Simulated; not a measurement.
# Current across vacuum gaps: Ir(111) / 4.75 Å vacuum / Ir(111) and others

Wanted: the decay constant and apparent barrier from a series of gaps about Ir(111) / 4.75 Å vacuum / Ir(111).

Calculated with an electronic-structure code; plane-wave DFT, PBEsol, PAW files; density and current solved under bias between two reservoirs (Landauer), atoms on ideal sites; PAW set soft_1.

## (1) Set-up

The cell holds 22 atoms: 22 Ir. Its edges and angles: a = 2.715 Å, b = 2.715 Å, c = 63.084 Å, α = 90.0°, β = 90.0°, γ = 120.0°. It derives from Ir. Regions: left lead, 11 atoms (11 Ir); right lead, 11 atoms (11 Ir). Vacuum lies along c.

## (2) The sweep at 4.75 Å

The density is solved on a 8×8 mesh with one point along the slab's normal, since vacuum closes the cell; the transmission takes a finer 18×18 mesh, because tunnelling weighs small parts of the zone. The current is taken at 300 K, and the energy step of 0.036 eV resolves that Fermi function; the density is filled with the wider smearing of 0.1 eV, which the coarser mesh needs. The outer part of each lead acts as a reservoir.

File input.yaml:

```yaml
crystal:
  lattice:
    - [2.7148657757, 0.0, 0.0]
    - [-1.3574328878, 2.3511427296, 0.0]
    - [0.0, 0.0, 63.0835724705]
  atoms:
    - { symbol: Ir, position: [0.0, 0.0, 0.1109639122] }
    - { symbol: Ir, position: [0.3333333333, 0.6666666667, 0.146102674] }
    - { symbol: Ir, position: [0.6666666667, 0.3333333333, 0.1812414358] }
    - { symbol: Ir, position: [0.0, 0.0, 0.2163801975] }
    - { symbol: Ir, position: [0.3333333333, 0.6666666667, 0.2515189593] }
    - { symbol: Ir, position: [0.6666666667, 0.3333333333, 0.286657721] }
    - { symbol: Ir, position: [0.0, 0.0, 0.3217964828] }
    - { symbol: Ir, position: [0.3333333333, 0.6666666667, 0.3569352445] }
    - { symbol: Ir, position: [0.6666666667, 0.3333333333, 0.3920740063] }
    - { symbol: Ir, position: [0.0, 0.0, 0.427212768] }
    - { symbol: Ir, position: [0.3333333333, 0.6666666667, 0.4623515298] }
    - { symbol: Ir, position: [0.0, 0.0, 0.5376484702] }
    - { symbol: Ir, position: [0.3333333333, 0.6666666667, 0.572787232] }
    - { symbol: Ir, position: [0.6666666667, 0.3333333333, 0.6079259937] }
    - { symbol: Ir, position: [0.0, 0.0, 0.6430647555] }
    - { symbol: Ir, position: [0.3333333333, 0.6666666667, 0.6782035172] }
    - { symbol: Ir, position: [0.6666666667, 0.3333333333, 0.713342279] }
    - { symbol: Ir, position: [0.0, 0.0, 0.7484810407] }
    - { symbol: Ir, position: [0.3333333333, 0.6666666667, 0.7836198025] }
    - { symbol: Ir, position: [0.6666666667, 0.3333333333, 0.8187585642] }
    - { symbol: Ir, position: [0.0, 0.0, 0.853897326] }
    - { symbol: Ir, position: [0.3333333333, 0.6666666667, 0.8890360878] }
kpoints:
  mp_grid: { grid: [8, 8, 1] }
hamiltonian:
  xc: pbesol
  pseudopotentials: { kind: paw, paw: { folder: soft_1 }, xc_functional: pbe }
scf:
  occupations: { method: fermi_dirac, width: 0.1 }
  max_iter: 80
output:
  current_voltage:
    leads: [[4, 5], [15, 16]]
    bias: [0.6]
    kmesh: [18, 18]
    de: 0.036
    electrode_ends: [10, 11]
  write_potential: true
  write_density: true
  volumetric_format: npy
  elf: true
```

The run is started by

```
dft run input.yaml --threads 4 --pin off --max-ram 15360MiB --backend cpu --events-out ev --progress --plain --runs-dir out
```

Numbers of over 12 decimals in the logs are rounded to 6 here.

What it wrote:

```text
Engine: dft, aarch64-unknown-linux-gnu
Pseudopotentials: kind: paw
Pseudopotential: Ir, paw, valence charge 17, recommended cutoff 420 eV (normal), soft_1/Ir.paw
Functional definition: PBEsol
  exchange = pbesol_x
  correlation = pbesol_c
Crystal: 22 atoms, lattice volume = 402.665 Å³
Basis set: ecut = 420 eV, 7921 PW (Γ)
Bands: 225, of which v1, the nominal top of the filled ones, is band 187 counted from 1 (186 counted from 0)
Symmetry: 12 space group operations
Space group: P-3m1 (ITA 164), of the structure as read, at distance tolerance 7.4e-5 Å
k-points: 10 of 64
Non-local potential: Ir, projectors of the file, l = 0: 3, l = 1: 2, l = 2: 2, l = 3: 1
PAW form: soft (Blöchl's): semilocal exchange-correlation on the pseudo side does not see the compensation charge
PAW frozen core: Ir, regenerated for the run's functional, and the local potential with it (the file was generated under x = pbe(κ = 0.804, μ = 0.219515), c = pbe(β = 0.066725))
PAW one-centre angular grid: Ir, 590 points (default); XC on 64 Gauss nodes
Initial density: superposition of atomic densities (neutral atoms: chi_scale 0, normalization atom)
Initial wavefunctions: pseudopotential atomic-orbital guess
Functional: x = pbesol(κ = 0.804, μ = 0.123457), c = pbesol(β = 0.046)
iter 1 solved again at ethr=2.06e-3 eV; its pass at ethr=3.10e-3 eV (dr2=7.71e0 eV) is discarded
SCF iter   1: F=—  HF=-259607.737617 eV  |F-HF|=—  |Δ(HF+E_count)|=         —  Δρ=4.68e-2  dr2=7.76e0  ethr=2.06e-3  ⟨swp⟩=2.5  Hψ=11261  notcnv=0
preconditioner: auto → LDOS  [metal: Δε(μ)=0.026 eV  Ē_g=6.880 eV  σ=0.100 eV  W_gap=0.06  n_scr=96 (ndim 8)  ℏωp=26.0 eV  f_vac=0.196  D(μ)=29.09/eV (n_scr^D=366)  β→1.0]
SCF iter   2: F=—  HF=-259606.838181 eV  |F-HF|=—  |Δ(HF+E_count)|=   8.99e-1  Δρ=3.18e-2  dr2=5.05e0  ethr=2.06e-3  ⟨swp⟩=3.8  Hψ=5759  notcnv=0  defer=12
SCF iter   3: F=—  HF=-259605.222804 eV  |F-HF|=—  |Δ(HF+E_count)|=    1.62e0  Δρ=4.36e-3  dr2=2.07e-1  ethr=1.35e-3  ⟨swp⟩=3.5  Hψ=5653  notcnv=0  defer=75
SCF iter   4: F=—  HF=-259605.201715 eV  |F-HF|=—  |Δ(HF+E_count)|=   2.11e-2  Δρ=2.04e-3  dr2=2.86e-2  ethr=5.52e-5  ⟨swp⟩=2.5  Hψ=4048  notcnv=0  defer=75
SCF iter   5: F=—  HF=-259605.195245 eV  |F-HF|=—  |Δ(HF+E_count)|=   6.47e-3  Δρ=5.72e-4  dr2=5.09e-3  ethr=7.65e-6  ⟨swp⟩=3.0  Hψ=4041  notcnv=0  defer=75
SCF iter   6: F=—  HF=-259605.195473 eV  |F-HF|=—  |Δ(HF+E_count)|=   2.28e-4  Δρ=2.60e-4  dr2=1.20e-3  ethr=1.36e-6  ⟨swp⟩=2.5  Hψ=3889  notcnv=0  defer=75
SCF iter   7: F=—  HF=-259605.195423 eV  |F-HF|=—  |Δ(HF+E_count)|=   4.97e-5  Δρ=1.07e-4  dr2=7.16e-5  ethr=3.22e-7  ⟨swp⟩=2.0  Hψ=3221  notcnv=0  defer=75
SCF iter   8: F=—  HF=-259605.196443 eV  |F-HF|=—  |Δ(HF+E_count)|=   1.02e-3  Δρ=5.29e-5  dr2=1.66e-5  ethr=1.91e-8  ⟨swp⟩=2.7  Hψ=3744  notcnv=0  defer=75
SCF iter   9: F=—  HF=-259605.196445 eV  |F-HF|=—  |Δ(HF+E_count)|=   2.19e-6  Δρ=1.95e-5  dr2=4.86e-6  ethr=4.43e-9  ⟨swp⟩=2.4  Hψ=4246  notcnv=0  defer=75
SCF iter  10: F=—  HF=-259605.196445 eV  |F-HF|=—  |Δ(HF+E_count)|=   2.09e-7  Δρ=8.37e-6  dr2=4.56e-7  ethr=1.30e-9  ⟨swp⟩=2.7  Hψ=3486  notcnv=0  defer=75
SCF iter  11: F=-259605.196445 eV  HF=-259605.196445 eV  |F-HF|=2.01e-8  |Δ(HF+E_count)|=   5.75e-8  Δρ=2.14e-6  dr2=4.14e-8  ethr=2.67e-11  ⟨swp⟩=12.2  Hψ=7089  notcnv=0
SCF 1 converged in 11 iterations: F = -259605.196445 eV  dr2 = 4.14e-8
  greatest PAW one-centre occupation: 1.000 electrons in one spin orbital (limit 2), on the Ir atom at site 19 (counted from 0), in its partial waves of l = 0
bias +0 V, iteration  1: dr2 3.09e-2 eV, mean Fermi level 18.5198 eV
bias +0 V, iteration  2: dr2 2.16e-3 eV, mean Fermi level 18.5226 eV
bias +0 V, iteration  3: dr2 5.94e-4 eV, mean Fermi level 18.5219 eV
bias +0 V, iteration  4: dr2 3.70e-5 eV, mean Fermi level 18.5222 eV
bias +0 V, iteration  5: dr2 2.16e-6 eV, mean Fermi level 18.5223 eV
bias +0 V, iteration  6: dr2 5.16e-7 eV, mean Fermi level 18.5223 eV
bias +0 V, iteration  7: dr2 8.09e-8 eV, mean Fermi level 18.5224 eV
bias +0.6 V, iteration  1: dr2 1.54e3 eV, mean Fermi level 18.5038 eV
bias +0.6 V, iteration  2: dr2 4.44e2 eV, mean Fermi level 18.5253 eV
bias +0.6 V, iteration  3: dr2 4.77e-2 eV, mean Fermi level 18.5223 eV
bias +0.6 V, iteration  4: dr2 3.94e-1 eV, mean Fermi level 18.5233 eV
bias +0.6 V, iteration  5: dr2 4.18e-3 eV, mean Fermi level 18.5237 eV
bias +0.6 V, iteration  6: dr2 7.70e-4 eV, mean Fermi level 18.5236 eV
bias +0.6 V, iteration  7: dr2 2.25e-4 eV, mean Fermi level 18.5234 eV
bias +0.6 V, iteration  8: dr2 1.84e-6 eV, mean Fermi level 18.5234 eV
bias +0.6 V, iteration  9: dr2 1.10e-6 eV, mean Fermi level 18.5233 eV
bias +0.6 V, iteration 10: dr2 6.60e-8 eV, mean Fermi level 18.5234 eV
transmission: 141 of 1406 steps passed
transmission: 282 of 1406 steps passed
[...]
transmission: 1406 of 1406 steps passed
WARN: The output density's exchange-correlation potential varies sharply where the density is thin. Do not read a vacuum level from v_tot or v_xc, or from such a field of the output density. On a cell that repeats whose density bears no net charge and no dipole along the vacuum's axis use v_es (v_loc + v_h of the components); under efield.dipole_correction with no amplitude use v_es + v_field, which holds any externa [...]
SCF converged after 11 iterations
Free energy (F): -259605.196445 eV
Harris-Foulkes:  -259605.196445 eV  (|F-HF|=2.01e-8)
Internal energy: -259604.238788 eV  (E = F + TS)
E sigma→0 (E₀):  -259604.717617 eV
Entropy (-TS):   -0.957657 eV (-43.530 meV/atom)
Fermi energy:    18.519125 eV
--- Per-component energies (eV) ---
  E_band       = -4507.002874
  E_kinetic    = 11870.431337
  E_local      = -633734.957167  (includes V_loc(G=0)·N_el)
  E_nonlocal   = 4248.340059
  E_hartree    = 312482.567966
  E_xc         = -5033.604327
  E_vxc        = -5633.416611  (∫ρ·V_xc dr)
  E_paw        = -200858.725372  (= ΣΔE_a)
  E_vpaw       = -6222.574890  (= ΣTr[D̂ρ^β])
  E_aug_tail   = 0.007638  (compensation charges beyond the density's cutoff)
  E_ewald      = 251415.863419
  E_core_change = 5.837659  (= ΣΔE_core)
  E_smearing   = -0.957657  (= −TS)
  E_closure    = -0.000000  (closes the sum)
  Σ components = -259605.196445   (vs F -259605.196445, Δ=0.00e0)
--- Band table (eV; the first three rows and the last of 10) ---
  k-point 0: bands = [... 183 lower, 17.2969, 17.2969, 17.2969, 17.3014, 17.3014, 17.3015, 17.3015, 17.4729, ... 34 higher]
  k-point 1: bands = [... 183 lower, 16.9341, 16.9781, 17.1044, 17.1645, 17.1647, 17.1851, 17.2978, 17.4402, ... 34 higher]
  k-point 2: bands = [... 183 lower, 17.1419, 17.3488, 17.3655, 17.3657, 17.4198, 17.5647, 17.5652, 17.7493, ... 34 higher]
  k-point 9: bands = [... 183 lower, 18.6476, 18.8531, 18.8571, 18.9407, 18.9412, 19.0331, 19.0336, 19.1967, ... 34 higher]
--- Current–voltage curve ---
  leads      : [4, 5] from 7.00 to 29.17 and [15, 16] from 33.92 to 56.08 Å, reservoirs outside 21.11 and 41.98
  electrodes : end at 29.17 and 33.92 Å
  density    : 246 bands, filled at a thermal energy of 1.000e-1 eV; current at 300 K
  bias (V)   current (A)   every other point   every other energy   edges, levels   drop (V)   electrons moved   misfit (meV)   iterations
        +0      0.0000e0            0.0000e0             0.0000e0        0.0000e0     +0.000            0.00e0           38.3   7
      +0.6     4.4026e-6           4.2883e-6            4.3955e-6       3.7348e-9     +0.583           9.10e-3           39.0   10
  At 0 V the conductance is 7.0839e-6 S, 1.1098e14 S/m².
```

Run time: 4.3 min. Hardware: 4 threads of Arm Neoverse V1, shared host; peak memory 3.2 GiB.

In the SCF lines HF is the Harris–Foulkes energy and dr2 the Hartree energy of the density residual, in eV; the loop may stop once dr2 is under the threshold and the program's other checks hold. Hψ counts applications of the Hamiltonian.

This step gave:

- free energy: -259605.1964 eV
- energy at zero smearing: -259604.7176 eV
- Fermi energy: 18.52 eV
- conductance at 0 V: 1.11e14 S/m²
- conductance at 0 V per cell: 0.09143 G₀
- current at 0.6 V: 4.40e-6 A
- voltage drop at 0.6 V: 0.5827 V
- cell area: 6.383 Å²
- I/V at the lowest positive bias, per cell: 0.09470 G₀

Cell area 6.383 Å². Current through one cell, I against bias:

| bias (V) | current through one cell, I (μA) |
| --- | --- |
| 0.000 | 0 |
| 0.600 | 4.40 |

Curves for up to five of the biases; the window between the two Fermi levels is ±V/2. Table of transmission per spin, zone mean by energy, zero at the mean Fermi level; read off at these points:

| energy (eV) | 0 V | 0.6 V |
| --- | --- | --- |
| -0.576 | - | 0.0905 |
| -0.540 | - | 0.0753 |
| -0.504 | - | 0.0703 |
| -0.468 | - | 0.0766 |
| -0.432 | - | 0.0742 |
| -0.360 | - | 0.0811 |
| -0.324 | - | 0.0877 |
| -0.288 | 0.142 | 0.0952 |
| -0.252 | 0.107 | 0.105 |
| -0.216 | 0.1000 | 0.111 |
| -0.180 | 0.0954 | 0.112 |
| -0.144 | 0.0907 | 0.116 |
| -0.108 | 0.0868 | 0.117 |
| -0.072 | 0.0864 | 0.125 |
| -0.036 | 0.0871 | 0.117 |
| 0.000 | 0.0884 | 0.0998 |
| 0.036 | 0.0933 | 0.0842 |
| 0.072 | 0.111 | 0.0782 |
| 0.108 | 0.119 | 0.0768 |
| 0.144 | 0.112 | 0.0748 |
| 0.180 | 0.104 | 0.0759 |
| 0.216 | 0.136 | 0.0754 |
| 0.252 | 0.101 | 0.0741 |
| 0.288 | 0.0954 | 0.0777 |
| 0.324 | - | 0.0806 |
| 0.360 | - | 0.0828 |
| 0.432 | - | 0.0825 |
| 0.468 | - | 0.0797 |
| 0.504 | - | 0.0886 |
| 0.540 | - | 0.0750 |
| 0.576 | - | 0.0743 |

Table of open channels of the leads at 0 V, zone mean by energy, zero at the Fermi level:

| energy (eV) | channels left | channels right |
| --- | --- | --- |
| -0.288 | 1.45 | 1.45 |
| -0.252 | 1.45 | 1.45 |
| -0.216 | 1.45 | 1.45 |
| -0.180 | 1.41 | 1.41 |
| -0.144 | 1.41 | 1.41 |
| -0.108 | 1.41 | 1.41 |
| -0.072 | 1.49 | 1.49 |
| -0.036 | 1.52 | 1.52 |
| 0.000 | 1.56 | 1.56 |
| 0.036 | 1.65 | 1.65 |
| 0.072 | 1.69 | 1.69 |
| 0.108 | 1.65 | 1.65 |
| 0.144 | 1.73 | 1.73 |
| 0.180 | 1.77 | 1.77 |
| 0.216 | 1.88 | 1.88 |
| 0.252 | 1.78 | 1.78 |
| 0.288 | 1.71 | 1.71 |

Table of Hartree potential energy less that at 0 V, planar mean, 0.6 V by z:

| z (Å) | Hartree potential energy less that at 0 V, planar mean, 0.6 V (eV) |
| --- | --- |
| 0.0 | -0.00244 |
| 2.5 | 0.140 |
| 5.0 | 0.275 |
| 7.5 | 0.301 |
| 10.0 | 0.301 |
| 12.5 | 0.299 |
| 15.0 | 0.296 |
| 17.5 | 0.295 |
| 20.0 | 0.294 |
| 22.5 | 0.296 |
| 25.0 | 0.294 |
| 27.5 | 0.289 |
| 30.0 | 0.276 |
| 32.5 | -0.218 |
| 35.0 | -0.286 |
| 37.5 | -0.287 |
| 40.0 | -0.290 |
| 42.5 | -0.291 |
| 45.0 | -0.296 |
| 47.5 | -0.297 |
| 50.0 | -0.297 |
| 52.5 | -0.298 |
| 55.0 | -0.298 |
| 57.5 | -0.298 |
| 60.0 | -0.179 |
| 62.5 | -0.0358 |

Electrostatic potential energy in the ca plane at fractional y = 0.667, with atoms of Ir within 0.2 Å of it. With pseudopotentials it is smooth inside the atoms' cores, unlike the true potential.

Ten even steps from '0' (-50 eV) to '9' (24 eV), each cell a mean:
```
45888645799888998645788645789988999999999999
45788645799888998645788645789888999999999999
67898767898656788766898766888755799999999999
88999888987211589888899888897411379999999999
99999999985000279999999999996100169999999999
99999999985000279999999999996100169999999999
88999888986201489888999888897311379999999999
67898767888655788767898866888755789999999999
```
Columns run along c (16.0 Å, from fractional 0.71 to 0.97 of the cell; values clipped at the 3rd and 97th percentile), rows up along a (2.7 Å). Atoms in or near the plane, at fractional coordinates: Ir at (0.78, 0.33), Ir at (0.89, 0.33).

Valence density in the ca plane at fractional y = 0.667, with atoms of Ir within 0.2 Å of it. It is the smooth field of the valence electrons, not physical close to the nuclei.

Values in e/Å³, 5 rows by 16 columns, each cell a mean:
```
1.4 0.6 1.7 0.4 0.5 0.4 1.4 0.9 1.1 1.3 0.4 0.5 0.1 0.0 0.0 0.0
1.0 0.5 1.0 0.5 1.4 0.6 1.0 0.7 0.7 0.8 0.6 1.3 0.2 0.0 0.0 0.0
0.4 0.3 0.4 0.8 6.4 1.8 0.4 0.3 0.3 0.4 2.3 6.1 0.4 0.0 0.0 0.0
0.3 0.2 0.4 0.9 7.7 2.2 0.4 0.3 0.3 0.4 2.8 7.3 0.5 0.0 0.0 0.0
0.7 0.4 0.8 0.5 2.6 0.8 0.7 0.5 0.6 0.7 1.0 2.4 0.2 0.0 0.0 0.0
```
Columns run along c (16.0 Å, from fractional 0.71 to 0.97 of the cell), rows up along a (2.7 Å). Atoms in or near the plane, at fractional coordinates: Ir at (0.78, 0.33), Ir at (0.89, 0.33).

ELF in the ca plane at fractional y = 0.667, with atoms of Ir within 0.2 Å of it. It is the smooth field of the valence electrons, not physical close to the nuclei.

Ten even steps from '0' (0.00) to '9' (0.58), each cell a mean:
```
76555677544555444676555577644455554310000000
76555677544555444676555577644455554310000000
65454565455666555566554565445566644210000000
54434444555999755445434454455899853210000000
54323455546989855554323455456988963210000000
54323455546989855554323455456988963210000000
54434454556999755444433454456899953210000000
55444565555676555555444565455577644210000000
```
Columns run along c (16.0 Å, from fractional 0.71 to 0.97 of the cell), rows up along a (2.7 Å). Atoms in or near the plane, at fractional coordinates: Ir at (0.78, 0.33), Ir at (0.89, 0.33).

I/V at 0.6 V is 0.09470 G0 per cell.

By hand: at 0.6 V the transmission averages 0.0950 per spin between −V/2 and V/2, so I ≈ G0 T V = 7.748×10⁻⁵ S × 0.0950 × 0.6 V = 4.4e-6 A, against 4.4e-6 A from the program's sum.

## (3) Gap of 6.5 Å, plane to plane

The electrodes are moved to 6.5 Å; the physical settings stay.

The cell differs from the one that the last finished run ended in (c 63.084 → 64.834 Å).

File input.yaml:

```yaml
crystal:
  lattice:
    - [2.7148657757, 0.0, 0.0]
    - [-1.3574328878, 2.3511427296, 0.0]
    - [0.0, 0.0, 64.8335724705]
  atoms:
    - { symbol: Ir, position: [0.0, 0.0, 0.1079687534] }
    - { symbol: Ir, position: [0.3333333333, 0.6666666667, 0.1421590431] }
    - { symbol: Ir, position: [0.6666666667, 0.3333333333, 0.1763493328] }
    - { symbol: Ir, position: [0.0, 0.0, 0.2105396225] }
    - { symbol: Ir, position: [0.3333333333, 0.6666666667, 0.2447299121] }
    - { symbol: Ir, position: [0.6666666667, 0.3333333333, 0.2789202018] }
    - { symbol: Ir, position: [0.0, 0.0, 0.3131104915] }
    - { symbol: Ir, position: [0.3333333333, 0.6666666667, 0.3473007812] }
    - { symbol: Ir, position: [0.6666666667, 0.3333333333, 0.3814910708] }
    - { symbol: Ir, position: [0.0, 0.0, 0.4156813605] }
    - { symbol: Ir, position: [0.3333333333, 0.6666666667, 0.4498716502] }
    - { symbol: Ir, position: [0.0, 0.0, 0.5501283498] }
    - { symbol: Ir, position: [0.3333333333, 0.6666666667, 0.5843186395] }
    - { symbol: Ir, position: [0.6666666667, 0.3333333333, 0.6185089292] }
    - { symbol: Ir, position: [0.0, 0.0, 0.6526992188] }
    - { symbol: Ir, position: [0.3333333333, 0.6666666667, 0.6868895085] }
    - { symbol: Ir, position: [0.6666666667, 0.3333333333, 0.7210797982] }
    - { symbol: Ir, position: [0.0, 0.0, 0.7552700879] }
    - { symbol: Ir, position: [0.3333333333, 0.6666666667, 0.7894603775] }
    - { symbol: Ir, position: [0.6666666667, 0.3333333333, 0.8236506672] }
    - { symbol: Ir, position: [0.0, 0.0, 0.8578409569] }
    - { symbol: Ir, position: [0.3333333333, 0.6666666667, 0.8920312466] }
kpoints:
  mp_grid: { grid: [8, 8, 1] }
hamiltonian:
  xc: pbesol
  pseudopotentials: { kind: paw, paw: { folder: soft_1 }, xc_functional: pbe }
scf:
  occupations: { method: fermi_dirac, width: 0.1 }
  max_iter: 80
output:
  current_voltage:
    leads: [[4, 5], [15, 16]]
    bias: [0.6]
    kmesh: [18, 18]
    de: 0.036
    electrode_ends: [10, 11]
  write_potential: true
  write_density: true
  volumetric_format: npy
```

What it wrote:

```text
[...]
Crystal: 22 atoms, lattice volume = 413.835 Å³
Basis set: ecut = 420 eV, 8191 PW (Γ)
Bands: 225, of which v1, the nominal top of the filled ones, is band 187 counted from 1 (186 counted from 0)
Symmetry: 12 space group operations
[...]
k-points: 10 of 64
[...]
k-point 9: bands = [... 183 lower, 17.9971, 18.2057, 18.2059, 18.2919, 18.2919, 18.3837, 18.3838, 18.5491, ... 34 higher]
--- Current–voltage curve ---
[...]
electrodes : end at 29.17 and 35.67 Å
  density    : 247 bands, filled at a thermal energy of 1.000e-1 eV; current at 300 K
[...]
+0.6     7.1329e-8           6.2993e-8            7.1217e-8      3.6025e-11     +0.598           6.28e-3           39.5   11
  At 0 V the conductance is 1.0021e-7 S, 1.5700e12 S/m².
[key lines of the parts left out:]
SCF converged after 11 iterations
Free energy (F): -259605.149140 eV
Fermi energy:    17.869272 eV
```

It took 4.5 min on 4 threads; peak memory 3 GiB.

Numbers from this step:

| Item | Value |
| --- | --- |
| free energy | -259605.1491 eV |
| energy at zero smearing | -259604.6688 eV |
| Fermi energy | 17.87 eV |
| conductance at 0 V | 1.57e12 S/m² |
| conductance at 0 V per cell | 0.001293 G₀ |
| current at 0.6 V | 7.13e-8 A |
| voltage drop at 0.6 V | 0.5983 V |
| I/V at the lowest positive bias, per cell | 0.001534 G₀ |

[end of part 1 of 2]

[Logs are printed without paths, hosts, clocks, repeated set-up lines and the standing remarks that a program may print on its own settings, such as how far it seeks lower states.]

[Hosts, paths, dates, database ids (printed as entryN), source tags and the programs' standing remarks are cut or masked in the printed files.]
